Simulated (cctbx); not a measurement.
## Diagnosing a refinement

Cell a = 8.8150 Å, b = 8.8150 Å, c = 3.4230 Å, α = 90.00°, β = 90.00°, γ = 120.00°; space group P-6 (no. 174). The compound is YTmNi12P7.

Simulated single-crystal data (cctbx): Mo Kα, λ = 0.71073 Å, to d = 0.65 Å, 95 % of the full sphere, strongest reflection 5000 counts, noise from counting, a 1.5 % proportional error and a noise floor of 8 counts (s.d.); no absorption.

An anisotropic refinement with weights 1/σ² prints:

```text
Rint 0.086, 677 unique reflections to 0.65 A
cycle     R1     wR2    GooF  max shift (A)
   1  0.1150  0.1980   3.394   0.00825
   2  0.0463  0.0853   1.461   0.00022
final R1 0.0463 wR2 0.0853 GooF 1.461  parameters 42  data/parameter 16.1
atom        x        y        z      Ueq    occ   su(xyz)  su(Uiso or U11)
Tm1    0.00000  0.00000  0.00000   0.0069  1.000  0.00000  0.0005
Y1     0.66667  0.33333  0.50000   0.0212  1.000  0.00000  0.0009
Ni1    0.45859  0.88321  0.50000   0.0115  1.000  0.00043  0.0013
Ni2    0.29589  0.05849  0.50000   0.0016  1.000  0.00037  0.0011
Ni3    0.22510  0.82726  0.00000   0.0015  1.000  0.00034  0.0011
Ni4    0.71956  0.09902  0.00000   0.0072  1.000  0.00045  0.0016
P1     0.33333  0.66667  0.00000   0.0189  1.000  0.00000  0.0023
P2     0.06934  0.80850  0.50000   0.0183  1.000  0.00078  0.0025
P3     0.44493  0.07644  0.00000   0.0241  1.000  0.00084  0.0027
difference map: max 2.31 min -3.04 rms 0.50
Q1    0.0673  0.1887  0.5000    3    2.36  0.95 A from P2
Q2    0.2091  0.4696  0.0000    3    2.06  0.55 A from Ni3
Q3    0.3867  0.3095  0.0000    3    1.94  0.23 A from Ni4
Q4    0.1085  0.3696  0.0000    3    1.87  0.49 A from Ni3
Q5    0.2787  0.2390  0.0000    3    1.76  0.77 A from Ni4
Q6    0.1895  0.3644  0.0000    3    1.71  0.39 A from Ni3
```

Q: Accept it or mend it, and why?

Mend it. The fault: dispersion terms of the wrong wavelength (1.54184 Å). Against the right model at the same level, R1 goes from 0.0316 to 0.0463 and GooF from 0.93 to 1.46, U of Ni3 shrinks from 0.0111 to 0.0015 Å², U of Ni2 shrinks from 0.0098 to 0.0016 Å², U of Ni4 shrinks from 0.0174 to 0.0072 Å² and U of Y1 swells from 0.0113 to 0.0212 Å². f′ and f″ must be those of the data's wavelength; the error mimics a mistyped heavy atom. The signs are weak, and the output alone doesn't single this fault out.

The compound is YTmNi12P7. The right model at the same level gives:

```text
Rint 0.086, 677 unique reflections to 0.65 A
cycle     R1     wR2    GooF  max shift (A)
   1  0.0374  0.0638   1.094   0.00941
   2  0.0316  0.0544   0.932   0.00002
final R1 0.0316 wR2 0.0544 GooF 0.932  parameters 42  data/parameter 16.1
atom        x        y        z      Ueq    occ   su(xyz)  su(Uiso or U11)
Tm1    0.00000  0.00000  0.00000   0.0117  1.000  0.00000  0.0003
Y1     0.66667  0.33333  0.50000   0.0113  1.000  0.00000  0.0005
Ni1    0.45890  0.88358  0.50000   0.0214  1.000  0.00028  0.0009
Ni2    0.29604  0.05912  0.50000   0.0098  1.000  0.00024  0.0007
Ni3    0.22501  0.82767  0.00000   0.0111  1.000  0.00022  0.0007
Ni4    0.71872  0.09882  0.00000   0.0174  1.000  0.00029  0.0010
P1     0.33333  0.66667  0.00000   0.0141  1.000  0.00000  0.0014
P2     0.06848  0.80873  0.50000   0.0119  1.000  0.00049  0.0014
P3     0.44414  0.07560  0.00000   0.0167  1.000  0.00051  0.0016
Flack x: -0.00(3)
Hooft y: 0.006(30)  Bijvoet pairs: 336
difference map: max 1.74 min -1.45 rms 0.40
Q1    0.3788  0.1222  0.5000    3    1.86  0.66 A from Ni2
Q2    0.9993  0.3031  0.0000    3    1.45  1.07 A from P3
Q3    0.0285  0.6067  0.1408    6    1.43  1.28 A from Ni4
Q4    0.1063  0.2570  0.0000    3    1.42  1.07 A from Ni3
Q5    0.3333  0.6667  0.5000    1    1.36  1.66 A from Ni1
Q6    0.2592  0.2207  0.0000    3    1.30  0.92 A from Ni4
```

The model is made up (kin elements in a known structure type, no relaxation), so it says nothing on whether the phase exists.

Measured cost of the runs behind these results (cctbx, YTmNi12P7), all on 1 thread of Arm Neoverse V2, shared host:

| run | wall time |
| --- | --- |
| refinement | 0.41 s |
| refinement (altered settings) | 0.39 s |

[Middle refinement cycles are left out of these outputs.]

[Logs are printed without paths, hosts, clocks, repeated set-up lines and the standing remarks that a program may print on its own settings, such as how far it seeks lower states.]
